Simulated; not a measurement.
## linear Ni chain: how converged is the conductance?

How cheap may the settings be?

Main program and level: unnamed code; DFT PBE, plane waves, PAW; relaxation of a chain's period, in the first sound run; inputs show where later runs differ.

Report form: the programs' logs are mostly left out.

**1. Set-up**

The cell holds 1 atom: 1 Ni. Cell: a = 7.500 Å, b = 7.500 Å, c = 2.306 Å, α = 90.0°, β = 90.0°, γ = 90.0°. Vacuum lies along a and b. The structure's axis is c.

**2. Relaxation of atoms and period**

Band widths follow the bond lengths, so the chain is relaxed first. The atoms and the third cell vector are free; the box across stays fixed as vacuum. Moments are seeded so that a magnetic state can form if it lies lower. A Fermi-Dirac smearing is set since the result may be a metal. The pressure printed is a third of the stress's trace over the whole box, vacuum included; only the stress along the axis is relaxed.

Input file input.yaml:

```yaml
crystal:
  lattice:
    - [7.5, 0.0, 0.0]
    - [0.0, 7.5, 0.0]
    - [0.0, 0.0, 2.3064]
  atoms:
    - { symbol: Ni, position: [0.5, 0.5, 0.0], spin: 1.0 }
magnetization:
  spin_polarized: true
kpoints:
  mp_grid: { grid: [1, 1, 35] }
scf:
  occupations: { method: fermi_dirac, width: 0.05 }
hamiltonian:
  xc: pbe
relax:
  cell: { fix: [a, b, alpha, beta, gamma] }
  max_steps: 60
```

Run with:

```bash
dft run input.yaml --threads 4 --pin off --max-ram 8192MiB --backend cpu --events-out ev --progress --plain --runs-dir out
```

Elapsed: 2.6 s, on 4 threads of AMD EPYC 9R45 (Zen 5), shared host; peak memory 0.48 GiB.

Relaxation path:

```tsv
step	energy less that of the first step (eV)	largest force component (eV/Å)	pressure (GPa)	volume (Å³)
1	0.0000	0.0000	-0.78	129.73
2	-0.0271	0.0000	-0.60	127.39
3	-0.0480	0.0000	0.16	120.98
4	-0.0516	0.0000	-0.07	122.62
5*	-0.0510	0.0000	-0.07	122.62
```

Relaxation steps marked * repeat the geometry before them on a plane-wave basis chosen anew for their cell, so energy and pressure can jump there.

```tsv
cell as run	before	after	change
c (Å)	2.306	2.180	-5.5 %
```

Final coordinates:

```cif
data_structure
_symmetry_space_group_name_H-M 'P 1'
_symmetry_Int_Tables_number 1
_cell_length_a 7.5000
_cell_length_b 7.5000
_cell_length_c 2.1798
_cell_angle_alpha 90.000
_cell_angle_beta 90.000
_cell_angle_gamma 90.000
_cell_volume 122.62
loop_
_atom_site_label
_atom_site_type_symbol
_atom_site_fract_x
_atom_site_fract_y
_atom_site_fract_z
_atom_site_occupancy
Ni1 Ni 0.50000 0.50000 0.00000 1
```

This step gave:

```yaml
energy_at_zero_smearing: -5836.9478 eV
total_moment: 1.157 μB
absolute_moment: 1.194 μB
cell_length_along_the_wire: 2.180 Å
```

Site moment by atom:

```tsv
atom	site moment (μB)
Ni1	1.11
```

The cell's length comes to 2.180 Å with an absolute moment of 1.19 μB a cell.

**3. The open system, lattice sites 14, setting base run**

This step: DFT PBE, plane waves, PAW; transmission of a junction in a chain.

System of this step: linear Ni chain, one atom replaced by O. The cell holds 14 atoms: 13 Ni and 1 O. Cell: a = 7.500 Å, b = 7.500 Å, c = 29.474 Å, α = 90.0°, β = 90.0°, γ = 90.0°. Vacuum lies along a and b. The structure's axis is c.

The base run has 14 atoms, a box of 7.5 Å, 420 eV and a smearing of 0.05 eV. The cell is read as a scatterer between two semi-infinite leads, named by two sites one period apart, and the states in its potential are matched to the leads' at each energy.

Input file input.yaml:

```yaml
crystal:
  lattice:
    - [7.5, 0.0, 0.0]
    - [0.0, 7.5, 0.0]
    - [0.0, 0.0, 29.473608708]
  atoms:
    - { symbol: Ni, position: [0.5, 0.5, 0.0], spin: 1.11 }
    - { symbol: Ni, position: [0.5, 0.5, 0.07395868], spin: 1.11 }
    - { symbol: Ni, position: [0.5, 0.5, 0.14791736], spin: 1.11 }
    - { symbol: Ni, position: [0.5, 0.5, 0.22187604], spin: 1.11 }
    - { symbol: Ni, position: [0.5, 0.5, 0.29583472], spin: 1.11 }
    - { symbol: Ni, position: [0.5, 0.5, 0.3697934], spin: 1.11 }
    - { symbol: Ni, position: [0.5, 0.5, 0.44375208], spin: 1.11 }
    - { symbol: O, position: [0.5, 0.5, 0.5] }
    - { symbol: Ni, position: [0.5, 0.5, 0.55624792], spin: 1.11 }
    - { symbol: Ni, position: [0.5, 0.5, 0.6302066], spin: 1.11 }
    - { symbol: Ni, position: [0.5, 0.5, 0.70416528], spin: 1.11 }
    - { symbol: Ni, position: [0.5, 0.5, 0.77812396], spin: 1.11 }
    - { symbol: Ni, position: [0.5, 0.5, 0.85208264], spin: 1.11 }
    - { symbol: Ni, position: [0.5, 0.5, 0.92604132], spin: 1.11 }
magnetization:
  spin_polarized: true
kpoints:
  mp_grid: { grid: [1, 1, 5] }
scf:
  occupations: { method: fermi_dirac, width: 0.05 }
hamiltonian:
  xc: pbe
output:
  transmission:
    e_range: [-2, 2]
    de: 0.035
    kmesh: [1, 1]
    reduced_basis: true
    leads: [[13, 0]]
  write_potential: true
  write_density: true
  volumetric_format: npy
```

Elapsed: 94 s, on 4 threads; peak memory 5.4 GiB.

This step gave:

| Item | Value |
| --- | --- |
| energy at zero smearing | -76447.3165 eV |
| total moment | 15.94 μB |
| absolute moment | 16.30 μB |
| transmission at the energy nearest the Fermi level, spin up | 0.2926 |
| transmission at the energy nearest the Fermi level, spin down | 3.016 |
| channels at the energy nearest the Fermi level, spin up | 1 |
| channels at the energy nearest the Fermi level, spin down | 5 |
| step of the lead's Hamiltonian | 34.9 meV |
| conductance of the lead as this run defines it | 2.999 G₀ |
| conductance of the junction | 1.653 G₀ |

The transmission by energy, zero at the Fermi level:

```tsv
energy (eV)	spin up	spin down
-2.000	2.83	0.199
-1.860	2.95	0.250
-1.790	2.92	0.547
-1.615	2.73	0.939
-1.405	2.50	1.47
-1.195	2.64	1.65
-0.985	2.03	2.46
-0.810	1.20	2.78
-0.600	0.968	2.88
-0.565	1.000	2.90
-0.390	0.664	3.05
-0.250	0.451	3.33
-0.215	0.417	3.26
-0.005	0.293	3.02
0.205	0.239	2.87
0.415	0.213	2.20
0.590	0.199	0.999
0.800	0.188	0.610
1.010	0.178	0.371
1.185	0.171	0.289
1.395	0.163	0.241
1.605	0.156	0.217
1.815	0.150	0.202
```

The open channels of the lead by energy, zero at the Fermi level:

```tsv
energy (eV)	spin up	spin down
-2.00	3	1
-1.90	3	3
-1.79	5	3
-1.69	5	3
-1.58	5	3
-1.48	5	3
-1.37	6	3
-1.23	5	3
-1.12	5	4
-1.02	5	4
-0.92	5	4
-0.81	3	4
-0.70	1	5
-0.60	1	5
-0.49	1	5
-0.39	1	6
-0.28	1	6
-0.18	1	6
-0.07	1	5
-0.01	1	5
0.07	1	5
0.17	1	4
0.28	1	4
0.38	1	4
0.48	1	3
0.59	1	1
0.69	1	1
0.80	1	1
0.91	1	1
1.01	1	1
1.11	1	1
1.22	1	1
1.36	1	1
1.47	1	1
1.57	1	1
1.68	1	1
1.78	1	1
1.89	1	1
1.99	1	1
```

Site moment by atom:

```tsv
atom	site moment (μB)
Ni1	1.13
Ni2	1.10
Ni3	1.12
Ni4	1.12
Ni5	1.09
Ni6	1.15
Ni7	1.06
O8	0.36
Ni9	1.06
Ni10	1.15
Ni11	1.09
Ni12	1.12
Ni13	1.12
Ni14	1.10
```

By hand: the program gives 2.2764 × 10^14 S/m² over the cell's cross-section of 56.25 Å² = 5.625 × 10^-19 m², so one cell conducts 1.280 × 10^-4 S. Divided by G0 = 2e²/h = 7.748 × 10^-5 S this is 1.65 G0, a resistance of 7.81 kΩ.

The conductance is 1.65 G₀, with 1 spin-up and 5 spin-down channels open in the lead. The lead's Hamiltonian steps by 34.9 meV, which the program calls too much for a lead.

**4. Transmission, lattice sites 8, k-mesh 1×1×8**

System of this step: linear Ni chain, one atom replaced by O. The cell holds 8 atoms: 7 Ni and 1 O. Cell: a = 7.500 Å, b = 7.500 Å, c = 16.395 Å, α = 90.0°, β = 90.0°, γ = 90.0°. Vacuum lies along a and b. The structure's axis is c.

From the base run, the number of lead atoms is changed: the potential has to level off between the scatterer and its image for the ends to act as leads. Against the base run, the mesh along the wire has 8 points against 5.

Input file input.yaml:

```yaml
crystal:
  lattice:
    - [7.5, 0.0, 0.0]
    - [0.0, 7.5, 0.0]
    - [0.0, 0.0, 16.3946335474]
  atoms:
    - { symbol: Ni, position: [0.5, 0.5, 0.0], spin: 1.11 }
    - { symbol: Ni, position: [0.5, 0.5, 0.132959922], spin: 1.11 }
    - { symbol: Ni, position: [0.5, 0.5, 0.265919843], spin: 1.11 }
    - { symbol: Ni, position: [0.5, 0.5, 0.398879765], spin: 1.11 }
    - { symbol: O, position: [0.5, 0.5, 0.5] }
    - { symbol: Ni, position: [0.5, 0.5, 0.601120235], spin: 1.11 }
    - { symbol: Ni, position: [0.5, 0.5, 0.734080157], spin: 1.11 }
    - { symbol: Ni, position: [0.5, 0.5, 0.867040078], spin: 1.11 }
magnetization:
  spin_polarized: true
kpoints:
  mp_grid: { grid: [1, 1, 8] }
scf:
  occupations: { method: fermi_dirac, width: 0.05 }
hamiltonian:
  xc: pbe
output:
  transmission:
    e_range: [-2, 2]
    de: 0.035
    kmesh: [1, 1]
    reduced_basis: true
    leads: [[7, 0]]
  write_potential: true
  write_density: true
  volumetric_format: npy
```

The job ended after 56 s (4 threads; peak memory 3.1 GiB; 3.5 min of CPU time).

The run finished; it serves as a test, and its numbers are not taken as the result.

**5. Transmission, lattice sites 10, k-mesh 1×1×6**

System of this step: linear Ni chain, one atom replaced by O. The cell holds 10 atoms: 9 Ni and 1 O. Cell: a = 7.500 Å, b = 7.500 Å, c = 20.754 Å, α = 90.0°, β = 90.0°, γ = 90.0°. Vacuum lies along a and b. The structure's axis is c.

From the base run, the number of lead atoms is changed: the potential has to level off between the scatterer and its image for the ends to act as leads. Against the base run, the mesh along the wire has 6 points against 5.

Input file input.yaml:

```yaml
crystal:
  lattice:
    - [7.5, 0.0, 0.0]
    - [0.0, 7.5, 0.0]
    - [0.0, 0.0, 20.7542919343]
  atoms:
    - { symbol: Ni, position: [0.5, 0.5, 0.0], spin: 1.11 }
    - { symbol: Ni, position: [0.5, 0.5, 0.105030285], spin: 1.11 }
    - { symbol: Ni, position: [0.5, 0.5, 0.21006057], spin: 1.11 }
    - { symbol: Ni, position: [0.5, 0.5, 0.315090855], spin: 1.11 }
    - { symbol: Ni, position: [0.5, 0.5, 0.420121139], spin: 1.11 }
    - { symbol: O, position: [0.5, 0.5, 0.5] }
    - { symbol: Ni, position: [0.5, 0.5, 0.579878861], spin: 1.11 }
    - { symbol: Ni, position: [0.5, 0.5, 0.684909145], spin: 1.11 }
    - { symbol: Ni, position: [0.5, 0.5, 0.78993943], spin: 1.11 }
    - { symbol: Ni, position: [0.5, 0.5, 0.894969715], spin: 1.11 }
magnetization:
  spin_polarized: true
kpoints:
  mp_grid: { grid: [1, 1, 6] }
scf:
  occupations: { method: fermi_dirac, width: 0.05 }
hamiltonian:
  xc: pbe
output:
  transmission:
    e_range: [-2, 2]
    de: 0.035
    kmesh: [1, 1]
    reduced_basis: true
    leads: [[9, 0]]
  write_potential: true
  write_density: true
  volumetric_format: npy
```

Run time: 54 s. Hardware: 4 threads; peak memory 3.4 GiB; 3.3 min of CPU time.

Side by side:

```tsv
quantity	unsound run	this run	difference
total moment (μB)	8.7311	11.346	-2.61
absolute moment (μB)	8.9148	11.543	-2.63
transmission at the energy nearest the Fermi level, spin up	0.31658	0.30486	0.0117
transmission at the energy nearest the Fermi level, spin down	3.0209	2.9499	0.0710
step of the lead's Hamiltonian (meV)	64.7	91.8	-27.1
conductance of the lead as this run defines it (G₀)	3.0000	2.9990	9.4e-4
conductance of the junction (G₀)	1.6676	1.6245	0.0431
```

One result that differs is the step of the lead's Hamiltonian, 64.7 meV against 91.8 meV.

The conductance is 1.62 G₀, with 1 spin-up and 5 spin-down channels open in the lead. The conductance lies -1.7 % from that of the first transmission run. The lead's Hamiltonian steps by 91.8 meV, which the program calls too much for a lead.

**6. The open system, lattice sites 22, k-mesh 1×1×3**

System of this step: linear Ni chain, one atom replaced by O. The cell holds 22 atoms: 21 Ni and 1 O. Its edges and angles: a = 7.500 Å, b = 7.500 Å, c = 46.912 Å, α = 90.0°, β = 90.0°, γ = 90.0°. Vacuum lies along a and b. The structure's axis is c.

From the base run, the number of lead atoms is changed: the potential has to level off between the scatterer and its image for the ends to act as leads. Against the base run, the mesh along the wire has 3 points against 5.

Input file input.yaml:

```yaml
crystal:
  lattice:
    - [7.5, 0.0, 0.0]
    - [0.0, 7.5, 0.0]
    - [0.0, 0.0, 46.9122422555]
  atoms:
    - { symbol: Ni, position: [0.5, 0.5, 0.0], spin: 1.11 }
    - { symbol: Ni, position: [0.5, 0.5, 0.046466105], spin: 1.11 }
    - { symbol: Ni, position: [0.5, 0.5, 0.092932211], spin: 1.11 }
    - { symbol: Ni, position: [0.5, 0.5, 0.139398316], spin: 1.11 }
    - { symbol: Ni, position: [0.5, 0.5, 0.185864422], spin: 1.11 }
    - { symbol: Ni, position: [0.5, 0.5, 0.232330527], spin: 1.11 }
    - { symbol: Ni, position: [0.5, 0.5, 0.278796632], spin: 1.11 }
    - { symbol: Ni, position: [0.5, 0.5, 0.325262738], spin: 1.11 }
    - { symbol: Ni, position: [0.5, 0.5, 0.371728843], spin: 1.11 }
    - { symbol: Ni, position: [0.5, 0.5, 0.418194949], spin: 1.11 }
    - { symbol: Ni, position: [0.5, 0.5, 0.464661054], spin: 1.11 }
    - { symbol: O, position: [0.5, 0.5, 0.5] }
    - { symbol: Ni, position: [0.5, 0.5, 0.535338946], spin: 1.11 }
    - { symbol: Ni, position: [0.5, 0.5, 0.581805051], spin: 1.11 }
    - { symbol: Ni, position: [0.5, 0.5, 0.628271157], spin: 1.11 }
    - { symbol: Ni, position: [0.5, 0.5, 0.674737262], spin: 1.11 }
    - { symbol: Ni, position: [0.5, 0.5, 0.721203368], spin: 1.11 }
    - { symbol: Ni, position: [0.5, 0.5, 0.767669473], spin: 1.11 }
    - { symbol: Ni, position: [0.5, 0.5, 0.814135578], spin: 1.11 }
    - { symbol: Ni, position: [0.5, 0.5, 0.860601684], spin: 1.11 }
    - { symbol: Ni, position: [0.5, 0.5, 0.907067789], spin: 1.11 }
    - { symbol: Ni, position: [0.5, 0.5, 0.953533895], spin: 1.11 }
magnetization:
  spin_polarized: true
kpoints:
  mp_grid: { grid: [1, 1, 3] }
scf:
  occupations: { method: fermi_dirac, width: 0.05 }
hamiltonian:
  xc: pbe
output:
  transmission:
    e_range: [-2, 2]
    de: 0.035
    kmesh: [1, 1]
    reduced_basis: true
    leads: [[21, 0]]
  write_potential: true
  write_density: true
  volumetric_format: npy
```

It took 2.5 min on 4 threads; peak memory 6.8 GiB; 9.1 min of CPU time.

The conductance is 1.66 G₀, with 1 spin-up and 5 spin-down channels open in the lead. The conductance lies +0.5 % from that of the first transmission run. The lead's Hamiltonian steps by 7.8 meV, which the program lets pass, though it counts in the error estimate.

**7. Transmission between the leads, box width 5 Å**

System of this step: linear Ni chain, one atom replaced by O. The cell holds 14 atoms: 13 Ni and 1 O. Cell: a = 5.000 Å, b = 5.000 Å, c = 29.474 Å, α = 90.0°, β = 90.0°, γ = 90.0°. The structure's axis is c.

From the base run, the box is changed in width: a narrow box couples the chain to its images, a wide one costs plane waves.

Input file input.yaml:

```yaml
crystal:
  lattice:
    - [5.0, 0.0, 0.0]
    - [0.0, 5.0, 0.0]
    - [0.0, 0.0, 29.473608708]
  atoms:
    - { symbol: Ni, position: [0.5, 0.5, 0.0], spin: 1.11 }
    - { symbol: Ni, position: [0.5, 0.5, 0.07395868], spin: 1.11 }
    - { symbol: Ni, position: [0.5, 0.5, 0.14791736], spin: 1.11 }
    - { symbol: Ni, position: [0.5, 0.5, 0.22187604], spin: 1.11 }
    - { symbol: Ni, position: [0.5, 0.5, 0.29583472], spin: 1.11 }
    - { symbol: Ni, position: [0.5, 0.5, 0.3697934], spin: 1.11 }
    - { symbol: Ni, position: [0.5, 0.5, 0.44375208], spin: 1.11 }
    - { symbol: O, position: [0.5, 0.5, 0.5] }
    - { symbol: Ni, position: [0.5, 0.5, 0.55624792], spin: 1.11 }
    - { symbol: Ni, position: [0.5, 0.5, 0.6302066], spin: 1.11 }
    - { symbol: Ni, position: [0.5, 0.5, 0.70416528], spin: 1.11 }
    - { symbol: Ni, position: [0.5, 0.5, 0.77812396], spin: 1.11 }
    - { symbol: Ni, position: [0.5, 0.5, 0.85208264], spin: 1.11 }
    - { symbol: Ni, position: [0.5, 0.5, 0.92604132], spin: 1.11 }
magnetization:
  spin_polarized: true
kpoints:
  mp_grid: { grid: [1, 1, 5] }
scf:
  occupations: { method: fermi_dirac, width: 0.05 }
hamiltonian:
  xc: pbe
output:
  transmission:
    e_range: [-2, 2]
    de: 0.035
    kmesh: [1, 1]
    reduced_basis: true
    leads: [[13, 0]]
  write_potential: true
  write_density: true
  volumetric_format: npy
```

Run time: 26 s. Hardware: 4 threads; peak memory 2.1 GiB; 93 s of CPU time.

The run finished; it serves as a test, and its numbers are not taken as the result.

Side by side:

```tsv
quantity	this run	sound run	difference
energy at zero smearing (eV)	-76452.41	-76447.32	-5.09
total moment (μB)	16.029	15.936	0.0930
absolute moment (μB)	16.505	16.302	0.202
transmission at the energy nearest the Fermi level, spin up	0.37390	0.29265	0.0813
transmission at the energy nearest the Fermi level, spin down	2.9054	3.0157	-0.110
step of the lead's Hamiltonian (meV)	21.5	34.9	-13.4
conductance of the lead as this run defines it (G₀)	2.9996	2.9995	9.7e-5
conductance of the junction (G₀)	1.6392	1.6526	-0.0134
```

The two runs differ clearly in the step of the lead's Hamiltonian: 21.5 meV against 34.9 meV.

**8. The open system, box width 6 Å**

The cell differs from the one that the last finished run ended in (a 5.000 → 6.000 Å, b 5.000 → 6.000 Å).

input.yaml, as its differences from that of step 7:

```diff
@@ -2,4 +2,4 @@
   lattice:
-    - [5.0, 0.0, 0.0]
-    - [0.0, 5.0, 0.0]
+    - [6.0, 0.0, 0.0]
+    - [0.0, 6.0, 0.0]
     - [0.0, 0.0, 29.473608708]
```

Elapsed: 75 s, on 4 threads; peak memory 3.7 GiB; 4.7 min of CPU time.

Transmission against energy, zero at the Fermi level:

```tsv
energy (eV)	spin up	spin down
-2.00	2.85	0.202
-1.90	2.93	0.212
-1.79	2.89	0.531
-1.69	2.80	0.744
-1.58	2.64	1.12
-1.48	2.52	1.43
-1.37	2.53	1.47
-1.23	2.60	1.66
-1.12	2.57	1.98
-1.02	2.26	2.35
-0.92	1.66	2.63
-0.81	1.71	2.79
-0.70	0.537	2.86
-0.60	0.950	2.91
-0.56	0.999	2.93
-0.49	0.917	2.97
-0.39	0.676	3.05
-0.28	0.507	3.27
-0.18	0.406	3.05
-0.07	0.343	3.01
-0.01	0.314	2.99
0.07	0.292	2.97
0.17	0.267	2.89
0.28	0.248	2.70
0.38	0.234	2.31
0.48	0.224	1.77
0.59	0.215	1.16
0.69	0.207	0.855
0.80	0.201	0.631
0.91	0.195	0.482
1.01	0.190	0.392
1.11	0.185	0.335
1.22	0.181	0.297
1.36	0.176	0.265
1.47	0.172	0.248
1.57	0.169	0.236
1.68	0.166	0.226
1.78	0.163	0.219
1.89	0.160	0.212
1.99	0.158	0.206
```

The conductance is 1.65 G₀, with 1 spin-up and 5 spin-down channels open in the lead. The conductance lies -0.1 % from that of the first transmission run. The cell's energy moves by -1.31 eV against the base run, a measure of how much the chain feels its images. The lead's Hamiltonian steps by 17.7 meV, which the program lets pass, though it counts in the error estimate.

**9. Transmission, box width 10 Å**

The cell differs from that of the last finished run only in the vacuum's length (a 6.000 → 10.000 Å, b 6.000 → 10.000 Å).

input.yaml, as its differences from that of step 8:

```diff
@@ -2,4 +2,4 @@
   lattice:
-    - [6.0, 0.0, 0.0]
-    - [0.0, 6.0, 0.0]
+    - [10.0, 0.0, 0.0]
+    - [0.0, 10.0, 0.0]
     - [0.0, 0.0, 29.473608708]
```

Run time: 2.4 min. Hardware: 4 threads; peak memory 7.1 GiB; 7.9 min of CPU time.

The transmission by energy, zero at the Fermi level:

```tsv
energy (eV)	spin up	spin down
-2.000	2.83	0.198
-1.895	2.92	0.211
-1.860	2.95	0.247
-1.790	2.93	0.546
-1.685	2.85	0.699
-1.615	2.74	0.926
-1.510	2.53	1.38
-1.405	2.50	1.47
-1.300	2.57	1.42
-1.195	2.65	1.62
-1.090	2.57	2.04
-0.985	2.03	2.46
-0.915	1.62	2.64
-0.810	1.21	2.77
-0.705	0.593	2.83
-0.600	0.971	2.88
-0.565	1.000	2.90
-0.495	0.903	2.95
-0.390	0.662	3.05
-0.285	0.490	3.21
-0.250	0.449	3.32
-0.215	0.414	3.27
-0.110	0.338	3.03
-0.005	0.290	3.02
0.100	0.258	2.99
0.205	0.236	2.88
0.310	0.221	2.63
0.415	0.210	2.23
0.485	0.204	2.02
0.590	0.196	1.000
0.695	0.190	0.826
0.800	0.185	0.600
0.905	0.180	0.454
1.010	0.176	0.365
1.115	0.171	0.310
1.185	0.168	0.284
1.290	0.164	0.256
1.395	0.160	0.236
1.500	0.156	0.222
1.605	0.153	0.212
1.710	0.149	0.204
1.815	0.146	0.197
1.885	0.144	0.193
```

The conductance is 1.65 G₀, with 1 spin-up and 5 spin-down channels open in the lead. The conductance lies +0.0 % from that of the first transmission run. The cell's energy moves by +0.21 eV against the base run, a measure of how much the chain feels its images. The lead's Hamiltonian steps by 37.3 meV, which the program calls too much for a lead.

(Continued in part 2 of 2.)

[Logs are printed without paths, hosts, clocks, repeated set-up lines and the standing remarks that a program may print on its own settings, such as how far it seeks lower states.]

[Hosts, paths, dates, database ids (printed as entryN), source tags and the programs' standing remarks are cut or masked in the printed files.]
